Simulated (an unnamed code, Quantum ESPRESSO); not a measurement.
# Are band offsets transitive? AlP, CuCl and Si

Method. Quantum ESPRESSO 7.5, LDA with GBRV files. Each pair is a 5 + 5 layer (110) superlattice with atoms on ideal cubic sites at the pair's mean lattice constant; bulk valence tops are placed on the mean potential of each half. An offset X/Y is the valence top of Y less that of X.

```
interface  a (Å)  valence offset (eV)
 AlP/CuCl  5.356               −0.048
  CuCl/Si  5.336               +0.615
```

One more run was made and is withheld. What is the offset AlP/Si, computed at a = 5.38 Å?

**Fit.** If offsets were properties of the bulk crystals alone, they would add: −0.048 + (+0.615) = +0.567 eV.

**Check.** +0.919 eV; the sum misses by −0.352 eV. The rule fails by more than 0.15 eV here. The three lattice constants differ by up to 0.8 %, so strain shifts of the valence tops enter the miss along with interface dipoles.

**Limits.** No interface relaxation, no spin-orbit coupling, thickness untested.

Wall times in the study that this comes from, which may hold more runs than are used here (LDA), on shared hosts:

| program | run | formula | atoms | k-mesh | cutoff | hardware | runs | wall time |
| --- | --- | --- | --- | --- | --- | --- | --- | --- |
| Quantum ESPRESSO's pw.x | SCF | AlP; CuCl; AlCuPCl | 4 to 20 | 6×8×1 to 6×8×8 | 40 Ry | 4 MPI ranks of Arm Neoverse V1 | 3 | 7.5 s to 14 min each |
| Quantum ESPRESSO's pw.x | bands at fixed density | AlP; CuCl | 4 | – | 40 Ry | 4 MPI ranks of Arm Neoverse V1 | 2 | 15 to 24 s each |
| Quantum ESPRESSO's average.x | – | AlP; CuCl; AlCuPCl | 4 to 20 | – | – | 1 thread of Arm Neoverse V1 | 3 | 0.47 to 0.55 s each |
| Quantum ESPRESSO's pw.x | SCF | CuCl; Si; CuSi2Cl | 4 to 20 | 6×8×1 to 6×8×8 | 40 Ry | 4 MPI ranks of Arm Neoverse V2 | 3 | 8.1 s to 13 min each |
| Quantum ESPRESSO's pw.x | bands at fixed density | CuCl; Si | 4 | – | 40 Ry | 4 MPI ranks of Arm Neoverse V2 | 2 | 8.6 to 20 s each |
| Quantum ESPRESSO's average.x | – | CuCl; Si; CuSi2Cl | 4 to 20 | – | – | 1 thread of Arm Neoverse V2 | 3 | 0.47 to 0.55 s each |
| Quantum ESPRESSO's pw.x | SCF | AlP; Si; AlSi2P | 4 to 20 | 6×8×1 to 6×8×8 | 40 Ry | 2 MPI ranks of Intel Xeon Platinum 8375C at 2.90GHz (Ice Lake) | 3 | 10 s to 2.9 min each |
| Quantum ESPRESSO's pw.x | bands at fixed density | AlP; Si | 4 | – | 40 Ry | 2 MPI ranks of Intel Xeon Platinum 8375C at 2.90GHz (Ice Lake) | 2 | 12 to 23 s each |
| Quantum ESPRESSO's average.x | – | AlP; Si; AlSi2P | 4 to 20 | – | – | 1 thread of Intel Xeon Platinum 8375C at 2.90GHz (Ice Lake) | 3 | 0.69 to 0.97 s each |

Each time is that of one step. Some steps read the files of earlier runs, which need not all be listed here.

[Logs are printed without paths, hosts, clocks, repeated set-up lines and the standing remarks that a program may print on its own settings, such as how far it seeks lower states.]
